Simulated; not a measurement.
# How fast states decay through Ca2AlInI6, part 3 of 3

A new crystal, Ca2AlInI6: structure, gap and complex bands. It is built by putting Al for part of the In in the CaInI3 structure of space group Cmcm, with the volume rescaled by atomic radii. The parent structure comes from the Materials Project.

PBE DFT, plane waves, PAW files (the session's first sound run).

So far, gap on path (eV): step 3 (band edges, PBE) 2.73; step 5 (PBEsol) 2.62.

The structure was built from a prototype and need not be the compound's stable phase.

## 6. Complex bands at another level

This step: PBEsol DFT, plane waves, PAW files; complex bands by layer matching along the plane's normal.

The complex bands at that level, over its own gap, at (0, 0) and (0, -0.5).

Contents of input.yaml:

```yaml
crystal:
  lattice:
    - [4.560375418, 0.0, 0.0]
    - [2.280187709, 7.559277432, 0.0]
    - [0.0, 0.0, 11.644113375]
  atoms:
    - { symbol: Ca, position: [0.0016395421, 0.9967209158, 0.0025029744] }
    - { symbol: Ca, position: [0.0016395421, 0.9967209158, 0.4974970256] }
    - { symbol: In, position: [0.740650196, 0.518699608, 0.75] }
    - { symbol: Al, position: [0.2677757046, 0.4644485908, 0.25] }
    - { symbol: I, position: [0.3623437207, 0.2753125586, 0.9519910682] }
    - { symbol: I, position: [0.6372470373, 0.7255059254, 0.0603080114] }
    - { symbol: I, position: [0.6372470373, 0.7255059254, 0.4396919886] }
    - { symbol: I, position: [0.3623437207, 0.2753125586, 0.5480089318] }
    - { symbol: I, position: [0.0739763302, 0.8520473396, 0.75] }
    - { symbol: I, position: [0.9151371688, 0.1697256624, 0.25] }
kpoints:
  mp_grid: { grid: [6, 6, 2] }
scf:
  occupations: { method: fixed }
hamiltonian:
  xc: pbesol
output:
  eigenvalues: true
  transmission:
    leads: [[0, 0]]
    kpoints: [[0.0, 0.0], [0.0, -0.5]]
    e_range: [-1.0, 3.62]
    de: 0.12
```

On the command line:

```console
$ dft run input.yaml --threads 2 --pin off --max-ram 4096MiB --backend cpu --events-out ev --progress --plain --runs-dir out
```

Numbers of over 12 decimals in the logs are rounded to 6 here.

The log of the run:

```text
[...]
Crystal: 10 atoms, lattice volume = 401.409 Å³
Basis set: ecut = 420 eV, 7877 PW (Γ)
Bands: 83, of which v1, the nominal top of the filled ones, is band 69 counted from 1 (68 counted from 0)
Symmetry: 4 space group operations
[...]
k-points: 26 of 72 (time reversal used)
[...]
SCF iter   1: F=—  HF=-54241.201209 eV  |F-HF|=—  |Δ(HF+E_count)|=         —  Δρ=2.31e-3  dr2=4.16e-2  ethr=1.77e-3  ⟨swp⟩=6.3  Hψ=7661  notcnv=0  defer=286
[...]
SCF iter   7: F=-54241.192805 eV  HF=-54241.192805 eV  |F-HF|=1.46e-8  |Δ(HF+E_count)|=   6.52e-7  Δρ=3.09e-6  dr2=4.83e-8  ethr=7.25e-11  ⟨swp⟩=19.4  Hψ=12850  notcnv=0
SCF 1 converged in 7 iterations: F = -54241.192805 eV  dr2 = 4.83e-8
[...]
transmission: 17 of 34 steps passed
transmission: 34 of 34 steps passed
SCF converged after 7 iterations
Free energy (F): -54241.192805 eV
[...]
Internal energy: -54241.192805 eV  (E = F + TS)
E sigma→0 (E₀):  -54241.192805 eV
Fermi energy:    4.389840 eV
[...]
--- Band table (eV; the first three rows and the last of 26) ---
  k-point 0: bands = [... 65 lower, 3.5956, 3.6395, 3.7533, 4.3898, 7.3669, 7.4575, 7.5271, 7.7390, ... 10 higher]
  k-point 1: bands = [... 65 lower, 3.5730, 3.5856, 4.1138, 4.3517, 7.3985, 7.4180, 7.5586, 7.6467, ... 10 higher]
  k-point 2: bands = [... 65 lower, 3.4774, 3.6711, 3.9342, 4.3456, 7.2701, 7.3992, 7.5033, 7.7653, ... 10 higher]
  k-point 25: bands = [... 65 lower, 3.4615, 3.5061, 3.5937, 3.9025, 7.1229, 7.3062, 7.5249, 7.5913, ... 10 higher]
--- Transmission ---
  basis      : 307 plane waves across, 17 finite elements along
  points     : 2, as listed
[...]
channels       : 0.000000e0 a spin
[...]
slowest decay  : 0.2487 /Å at (0.0000, -0.5000)
```

It took 2.8 min on 2 threads of Arm Neoverse V2, shared host; peak memory 1.5 GiB.

Numbers from this step:

| Property | Result |
| --- | --- |
| level to which the leads are filled | 1.312 eV from the Fermi level |
| decay constant at the filling level, zone centre | 0.3819 Å⁻¹ |
| decay constant at the filling level, slowest listed point | 0.2487 Å⁻¹ |

K parallel (0, 0); values up to 1.5 1/Å, a degenerate pair printed once or twice; energies at which all values exceed this have no row. Im kz of the slowest decaying states against energy, zero at the highest filled level on the SCF mesh:

```
energy (eV)  decay 1 (Å⁻¹)  decay 2 (Å⁻¹)  decay 3 (Å⁻¹)  decay 4 (Å⁻¹)
      -1.00         0.0707          0.153          0.250          0.268
      -0.64         0.0110          0.248          0.410          0.413
      -0.40          0.341          0.460          0.475          0.532
      -0.04         0.0245          0.244          0.440          0.529
       0.32          0.311          0.435          0.536          0.558
       0.68          0.371          0.428          0.519          0.571
       0.92          0.382          0.433          0.500          0.574
       1.28          0.382          0.437          0.469          0.570
       1.64          0.368          0.431          0.436          0.559
       1.88          0.353          0.412          0.422          0.548
       2.24          0.319          0.373          0.397          0.524
       2.60          0.266          0.311          0.325          0.396
       2.96         0.0919          0.126          0.231          0.405
       3.20         0.0500          0.126          0.225          0.364
       3.56         0.0583          0.114          0.245          0.267
```

K parallel (0, -0.5); values up to 1.5 1/Å, a degenerate pair printed once or twice; energies at which all values exceed this have no row. Table of Im kz of the slowest decaying states by energy, zero at the highest filled level on the SCF mesh:

```
energy (eV)  decay 1 (Å⁻¹)  decay 2 (Å⁻¹)  decay 3 (Å⁻¹)  decay 4 (Å⁻¹)
      -1.00         0.0943          0.254          0.358          0.420
      -0.76          0.221          0.276          0.337          0.375
      -0.64         0.0664          0.163          0.323          0.364
      -0.40          0.122          0.165          0.351          0.506
      -0.28          0.177          0.183          0.341          0.529
      -0.04          0.221          0.270          0.325          0.565
       0.08          0.225          0.289          0.395          0.579
       0.32          0.239          0.310          0.452          0.600
       0.44          0.244          0.313          0.318          0.469
       0.68          0.251          0.314          0.330          0.489
       0.80          0.252          0.316          0.332          0.496
       1.04          0.253          0.315          0.331          0.502
       1.16          0.251          0.314          0.329          0.503
       1.40          0.245          0.308          0.322          0.501
       1.52          0.241          0.304          0.316          0.497
       1.76          0.227          0.293          0.302          0.488
       1.88          0.218          0.285          0.293          0.481
       2.12          0.194          0.266          0.270          0.465
       2.24          0.177          0.255          0.456          0.492
       2.48          0.121          0.217          0.221          0.430
       2.60         0.0535          0.190          0.199          0.404
       2.84         0.0876          0.116          0.321          0.351
       2.96          0.101          0.250          0.326          0.530
       3.20         0.0461          0.169          0.471          0.562
       3.32         0.0498         0.0608         0.0959          0.237
       3.56         0.0808          0.145          0.275          0.349
```

At the listed wavevectors the last open channel is at -0.28 eV and the next at +2.72 eV on the grid, wider than the gap, since narrow bands can fall between grid energies. At +1.28 eV, the grid energy nearest the filling level (the middle of the gap on the SCF mesh), the slowest state at the listed wavevectors decays with κ = 0.249 Å⁻¹, its amplitude falling by e over 4.0 Å; the first such run, plane (100), gave 0.254 Å⁻¹.

## 7. Outcome

```yaml
band_gap: 2.73 eV
least_decay_constant_at_mid_gap_normal_to_100: 0.254 Å⁻¹
least_decay_constant_pbesol: 0.249 Å⁻¹
```

With PBE, the slowest decay at the wavevectors tried is κ = 0.254 Å⁻¹, normal to (100). Through such a film the transmission near mid-gap falls as exp(−2κd), a factor of ten every 4.5 Å. A free electron under a barrier of half the gap would need a mass of 0.18 mₑ to decay at this rate. The slowest decay isn't at the zone centre. With PBEsol the gap goes from 2.73 to 2.62 eV and the decay constant, over the first 2 listed wavevectors, from 0.254 to 0.249 Å⁻¹. The compound is made up by substitution; its stability against other phases and against distortions of the cell's symmetry was not tested. A semilocal functional narrows gaps, while spin-orbit coupling, left out here, narrows them in compounds of heavy elements, so the error in κ can go either way.

[Logs are printed without paths, hosts, clocks, repeated set-up lines and the standing remarks that a program may print on its own settings, such as how far it seeks lower states.]

[Hosts, paths, dates, database ids (printed as entryN), source tags and the programs' standing remarks are cut or masked in the printed files.]

[New means built here by substitution; the compound itself may be known and measured.]
